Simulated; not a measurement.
# Moving the knobs of a GW run on SnS2 (2H monolayer)

Aim: change settings of a G0W0 run on SnS2 (2H monolayer) and see what moves.

Calculated with an electronic-structure code; G0W0 on PBE, plane waves, PAW; PAW set soft_1.

## 1. The starting structure

The cell holds 3 atoms: 1 Sn and 2 S. Its edges and angles: a = 3.614 Å, b = 3.614 Å, c = 29.700 Å, α = 90.0°, β = 90.0°, γ = 120.0°. Vacuum lies along c.

The structure was relaxed with PBE. The runs that relaxed it are not among those shown. The Coulomb interaction is cut off across the vacuum.

## 2. The base run: 6×6×1 mesh, 302 empty bands, screening to 54 eV, PAW set soft_1 files

G0W0 replaces the xc potential by the self-energy, built once from these orbitals. Only a window of levels is corrected, while the sums run over the empty bands that the input names. This step takes PAW set soft_1 files.

The input, input.yaml:

```yaml
crystal:
  lattice:
    - [3.614401902, 0.0, 0.0]
    - [-1.807200951, 3.1301638666, 0.0]
    - [0.0, 0.0, 29.7]
  atoms:
    - { symbol: Sn, position: [0.3333333333, 0.6666666667, 0.5] }
    - { symbol: S, position: [0.6666666667, 0.3333333333, 0.5544052191] }
    - { symbol: S, position: [0.6666666667, 0.3333333333, 0.4455947809] }
  periodic: [true, true, false]
kpoints:
  mp_grid: { grid: [6, 6, 1] }
hamiltonian:
  xc: pbe
  pseudopotentials: { kind: paw, paw: { folder: soft_1 } }
scf:
  occupations: { method: fixed }
gw:
  n_empty_bands: 302
  ecut_chi: 54.0
  qp_bands: [v2, c2]
  qp_kpoints: band_edges
  screening: { model: contour_deformation }
```

Run with:

```
> dft run input.yaml --threads 4 --pin off --max-ram 17510MiB --backend cpu --events-out ev --progress --plain --runs-dir out
```

Numbers of over 12 decimals in the logs are rounded to 6 here.

The log of the run:

```text
Engine: dft, aarch64-unknown-linux-gnu
Pseudopotentials: kind: paw
Pseudopotential: Sn, paw, valence charge 14, recommended cutoff 420 eV (normal), soft_1/Sn.paw
Pseudopotential: S, paw, valence charge 6, recommended cutoff 420 eV (normal), soft_1/S.paw
Functional definition: PBE
  parameter kappa = 0.804
  parameter beta = 0.066725
  exchange = pbe_x(kappa = kappa, mu = beta*pi^2/3)
  correlation = pbe_c(beta = beta)
Crystal: 3 atoms, lattice volume = 336.016 Å³
Basis set: ecut = 420 eV, 6435 PW (Γ)
Bands: 17, of which v1, the nominal top of the filled ones, is band 13 counted from 1 (12 counted from 0)
Symmetry: 12 space group operations
Space group: P-6m2 (ITA 187), of the structure as read, at distance tolerance 7.0e-5 Å
k-points: 7 of 36 (time reversal used)
Non-local potential: Sn, projectors of the file, l = 0: 2, l = 1: 2, l = 2: 2, l = 3: 1
Non-local potential: S, projectors of the file, l = 0: 2, l = 1: 2, l = 2: 1
PAW form: soft (Blöchl's): semilocal exchange-correlation on the pseudo side does not see the compensation charge
PAW one-centre angular grid: Sn, 590 points (default); XC on 64 Gauss nodes
PAW one-centre angular grid: S, 110 points (default); XC on 64 Gauss nodes
Initial density: superposition of atomic densities (neutral atoms: chi_scale 0, normalization atom)
Initial wavefunctions: pseudopotential atomic-orbital guess
Functional: x = pbe(κ = 0.804, μ = 0.219515), c = pbe(β = 0.066725)
SCF iter   1: F=—  HF=-7829.340370 eV  |F-HF|=—  |Δ(HF+E_count)|=         —  Δρ=1.87e-2  dr2=2.26e0  ethr=3.10e-3  ⟨swp⟩=8.6  Hψ=761  notcnv=0  defer=14
preconditioner: auto → none  [insulator: Δε(μ)=1.310 eV  Ē_g=15.126 eV  n_scr=16 (ndim 8)  ℏωp=10.3 eV  f_vac=0.756  ε∞_Penn≈1.5]
SCF iter   2: F=—  HF=-7828.885015 eV  |F-HF|=—  |Δ(HF+E_count)|=   4.55e-1  Δρ=1.01e-2  dr2=8.44e-1  ethr=3.10e-3  ⟨swp⟩=4.7  Hψ=400  notcnv=0  defer=14
SCF iter   3: F=—  HF=-7828.698169 eV  |F-HF|=—  |Δ(HF+E_count)|=   1.87e-1  Δρ=4.79e-3  dr2=8.31e-2  ethr=3.10e-3  ⟨swp⟩=4.3  Hψ=264  notcnv=0  defer=14
SCF iter   4: F=—  HF=-7828.689277 eV  |F-HF|=—  |Δ(HF+E_count)|=   8.89e-3  Δρ=1.89e-3  dr2=7.93e-3  ethr=3.20e-4  ⟨swp⟩=3.7  Hψ=266  notcnv=0  defer=14
SCF iter   5: F=—  HF=-7828.689276 eV  |F-HF|=—  |Δ(HF+E_count)|=   9.35e-7  Δρ=3.14e-4  dr2=2.34e-4  ethr=3.05e-5  ⟨swp⟩=3.9  Hψ=227  notcnv=0  defer=14
SCF iter   6: F=—  HF=-7828.689359 eV  |F-HF|=—  |Δ(HF+E_count)|=   8.25e-5  Δρ=7.06e-5  dr2=1.11e-5  ethr=9.01e-7  ⟨swp⟩=2.6  Hψ=242  notcnv=0  defer=14
SCF iter   7: F=—  HF=-7828.689363 eV  |F-HF|=—  |Δ(HF+E_count)|=   4.03e-6  Δρ=2.48e-5  dr2=1.93e-6  ethr=4.28e-8  ⟨swp⟩=3.0  Hψ=248  notcnv=0  defer=14
SCF iter   8: F=—  HF=-7828.689362 eV  |F-HF|=—  |Δ(HF+E_count)|=   1.01e-6  Δρ=7.88e-6  dr2=2.13e-7  ethr=7.41e-9  ⟨swp⟩=2.6  Hψ=237  notcnv=0  defer=14
SCF iter   9: F=-7828.689361 eV  HF=-7828.689361 eV  |F-HF|=1.81e-8  |Δ(HF+E_count)|=   8.92e-8  Δρ=2.19e-6  dr2=1.55e-8  ethr=3.85e-10  ⟨swp⟩=12.9  Hψ=861  notcnv=0
SCF 1 converged in 9 iterations: F = -7828.689361 eV  dr2 = 1.55e-8
[...]
NSCF: frozen V_eff on 7 k-points
G₀W₀ screening: q 1/7
[... further progress lines ...]
SCF converged after 9 iterations
Free energy (F): -7828.689361 eV
Harris-Foulkes:  -7828.689361 eV  (|F-HF|=1.81e-8)
Internal energy: -7828.689361 eV  (E = F + TS)
E sigma→0 (E₀):  -7828.689361 eV
Fermi energy:    -6.419603 eV
--- Per-component energies (eV) ---
  E_band       = -461.493083
  E_kinetic    = 377.320495
  E_local      = -33893.555459  (includes V_loc(G=0)·N_el)
  E_nonlocal   = 214.193540
  E_hartree    = 16714.646502
  E_xc         = -301.353656
  E_vxc        = -242.723380  (∫ρ·V_xc dr)
  E_paw        = -5588.718388  (= ΣΔE_a)
  E_vpaw       = -346.033365  (= ΣTr[D̂ρ^β])
  E_aug_tail   = 0.000295  (compensation charges beyond the density's cutoff)
  E_ewald      = 14648.777310
  E_smearing   = -0.000000  (= −TS)
  E_closure    = -0.000000  (closes the sum)
  Σ components = -7828.689361   (vs F -7828.689361, Δ=0.00e0)
--- Band table (eV; the first three rows and the last of 7) ---
  k-point 0: bands = [... 9 lower, -7.1874, -7.1874, -6.4196, -6.4196, -5.3250, -1.8452, -1.3828, -1.3828]
  k-point 1: bands = [... 9 lower, -7.9864, -7.6374, -7.3002, -6.5917, -4.5086, -2.3373, -0.9191, -0.8850]
  k-point 2: bands = [... 9 lower, -9.5596, -8.3465, -6.9973, -6.8994, -5.0880, -3.1911, -1.1194, -0.6483]
  k-point 6: bands = [... 9 lower, -9.9403, -9.5535, -8.5719, -6.5711, -4.8016, -3.4635, 0.2686, 0.5328]
--- G₀W₀: contour deformation, 7 samples at zero and on the imaginary axis and 3 off it, 36 q-points, 302 empty bands' worth ---
  eigenvalues of the whole cell's RPA ε∞ on this k-mesh (on a slab, of 1 + 4πα/V) = 1.1664, 2.8749, 2.8749; static W/v taken at q = 0 is 0.545173
  gw.qp_kpoints: band_edges: 7 of 7 stored k-points solved, in 1 pass; an edge of the gap read off the rows below is read off those points alone
    ik  band        ε_KS         Σx   Σc(E_QP)       V_xc       Z   E_QP_lin       E_QP  E_QP is
     0    12     -6.4196   -17.9933     1.8724   -15.7826  0.7143    -6.7612    -6.7578  root
     0    13     -6.4196   -17.9933     1.8724   -15.7826  0.7143    -6.7612    -6.7578  root
     0    14     -5.3250   -11.1475    -2.6407   -14.5541  0.7482    -4.5432    -4.5592  root
     0    15     -1.8452    -7.8014    -3.7231   -12.2118  0.7677    -1.1447    -1.1579  root
     1    12     -7.3002   -17.1347     2.3553   -14.2811  0.7028    -7.8091    -7.7984  root
     1    13     -6.5917   -17.9451     1.9231   -15.6660  0.7129    -6.9515    -6.9476  root
     1    14     -4.5086   -11.7652    -2.8643   -15.5068  0.7363    -3.6041    -3.6313  root
     1    15     -2.3373    -7.8842    -3.8908   -12.5009  0.7495    -1.5957    -1.6114  root
[...]
6    12     -8.5719   -16.9960     2.6171   -13.9004  0.6648    -9.0510    -9.0504  root
     6    13     -6.5711   -18.0599     2.3309   -15.2609  0.7089    -7.0471    -7.0392  root
     6    14     -4.8016   -11.1857    -2.9725   -15.0678  0.7326    -3.8622    -3.8920  root
     6    15     -3.4635    -8.0401    -3.5283   -12.2740  0.7382    -2.7392    -2.7579  root
```

Run time: 2 min. Hardware: 4 threads of Arm Neoverse V1, shared host; peak memory 2.7 GiB; 7.5 min of CPU time.

Numbers from this step:

| Property | Result |
| --- | --- |
| bands summed | 315 |
| plane waves in the screening matrix | 299 |
| q-points in the mesh | 36 |
| G0W0 gap on the mesh | 1.931 eV |
| k of the valence top | 0, 0, 0 |
| k of the conduction bottom | 0, -0.5, 0 |
| starting gap on the mesh | 0.7794 eV |
| Z at the valence top | 0.7143 |
| Z at the conduction bottom | 0.7420 |
| least direct G0W0 gap on the computed points | 2.199 eV |

The gap on the mesh goes from 0.78 eV to 1.93 eV, a correction of +1.15 eV. Between the two edge states, bare exchange in place of the xc potential would open the gap by 5.68 eV, and correlation takes back 4.52 eV.

## 3. Variant: frequency model

input.yaml, as its differences from that of step 2:

```diff
@@ -22,2 +22,2 @@
   qp_kpoints: band_edges
-  screening: { model: contour_deformation }
+  screening: { model: godby_needs }
```

The log of the run:

```text
[...]
Crystal: 3 atoms, lattice volume = 336.016 Å³
Basis set: ecut = 420 eV, 6435 PW (Γ)
Bands: 17, of which v1, the nominal top of the filled ones, is band 13 counted from 1 (12 counted from 0)
[... 1 set-up line as in the run before ...]
[...]
k-points: 7 of 36 (time reversal used)
[...]
SCF iter   1: F=—  HF=-7829.340370 eV  |F-HF|=—  |Δ(HF+E_count)|=         —  Δρ=1.87e-2  dr2=2.26e0  ethr=3.10e-3  ⟨swp⟩=8.6  Hψ=761  notcnv=0  defer=14
[...]
SCF iter   9: F=-7828.689361 eV  HF=-7828.689361 eV  |F-HF|=1.81e-8  |Δ(HF+E_count)|=   8.92e-8  Δρ=2.19e-6  dr2=1.55e-8  ethr=3.85e-10  ⟨swp⟩=12.9  Hψ=861  notcnv=0
SCF 1 converged in 9 iterations: F = -7828.689361 eV  dr2 = 1.55e-8
[...]
NSCF: frozen V_eff on 7 k-points
G₀W₀ screening: q 1/7
[... further progress lines ...]
SCF converged after 9 iterations
Free energy (F): -7828.689361 eV
[...]
Internal energy: -7828.689361 eV  (E = F + TS)
E sigma→0 (E₀):  -7828.689361 eV
Fermi energy:    -6.419603 eV
[...]
--- Band table (eV; the first three rows and the last of 7) ---
  k-point 0: bands = [... 9 lower, -7.1874, -7.1874, -6.4196, -6.4196, -5.3250, -1.8452, -1.3828, -1.3828]
  k-point 1: bands = [... 9 lower, -7.9864, -7.6374, -7.3002, -6.5917, -4.5086, -2.3373, -0.9191, -0.8850]
  k-point 2: bands = [... 9 lower, -9.5596, -8.3465, -6.9973, -6.8994, -5.0880, -3.1911, -1.1194, -0.6483]
  k-point 6: bands = [... 9 lower, -9.9403, -9.5535, -8.5719, -6.5711, -4.8016, -3.4635, 0.2686, 0.5328]
--- G₀W₀: ω_p = 27.2303 eV, 36 q-points, 302 empty bands' worth ---
[...]
GN-PPA: 1101628/3259957 pairs with Re ω̃² < 0 across q-mesh
[...]
0    12     -6.4196   -17.9933     1.8639   -15.7826  0.7613    -6.7674    -6.7664  root
     0    13     -6.4196   -17.9933     1.8639   -15.7826  0.7613    -6.7674    -6.7664  root
     0    14     -5.3250   -11.1475    -2.5659   -14.5541  0.7897    -4.4798    -4.4844  root
     0    15     -1.8452    -7.8014    -3.7137   -12.2118  0.8032    -1.1475    -1.1485  root
     1    12     -7.3002   -17.1347     2.2866   -14.2811  0.7609    -7.8704    -7.8672  root
     1    13     -6.5917   -17.9451     1.9076   -15.6660  0.7611    -6.9644    -6.9632  root
     1    14     -4.5086   -11.7652    -2.7462   -15.5068  0.7808    -3.5063    -3.5132  root
     1    15     -2.3373    -7.8842    -3.8338   -12.5009  0.7948    -1.5510    -1.5544  root
[...]
6    12     -8.5719   -16.9960     2.4661   -13.9004  0.7559    -9.2060    -9.2014  root
     6    13     -6.5711   -18.0599     2.2954   -15.2609  0.7607    -7.0772    -7.0748  root
     6    14     -4.8016   -11.1857    -2.8535   -15.0678  0.7781    -3.7651    -3.7730  root
     6    15     -3.4635    -8.0401    -3.4675   -12.2740  0.7889    -2.6918    -2.6970  root
```

The job ended after 2 min (4 threads; peak memory 2.7 GiB).

The G0W0 gap on the mesh is 2.019 eV.

Against the base:

| setting | base | variant |
| --- | --- | --- |
| frequency model | contour deformation | plasmon pole |

```
                                    quantity  variant   base
                    starting gap on the mesh    0.779  0.779
                        G0W0 gap on the mesh    2.019  1.931
least direct G0W0 gap on the computed points    2.282  2.199
                        Z at the valence top    0.761  0.714
                  Z at the conduction bottom    0.785  0.742
```

## 4. Outcome

```json
{"base": "1.93 eV, 2 min", "frequency model": "2.02 eV, 2 min"}
```

Frequency model: the gap moves by +0.09 eV. All runs here use a coarse mesh and modest cutoffs; they test settings and are not final values. The mesh in the plane is coarse for a sheet; gap and any exciton binding can still move on denser ones. The many-body steps are scalar-relativistic: spin-orbit coupling is not in them.

[Paths, hosts, dates, memory and timing lines, banners, echoed tables and standing remarks are left out of the program output.]

[Logs are printed without paths, hosts, clocks, repeated set-up lines and the standing remarks that a program may print on its own settings, such as how far it seeks lower states.]

[Runs of the session that timed out or met a known fault of the program may be left out.]

[Cells called generated may have been cut or substituted from an entry of the Crystallography Open Database or the Materials Project.]

[Hosts, paths, dates, database ids (printed as entryN), source tags and the programs' standing remarks are cut or masked in the printed files.]
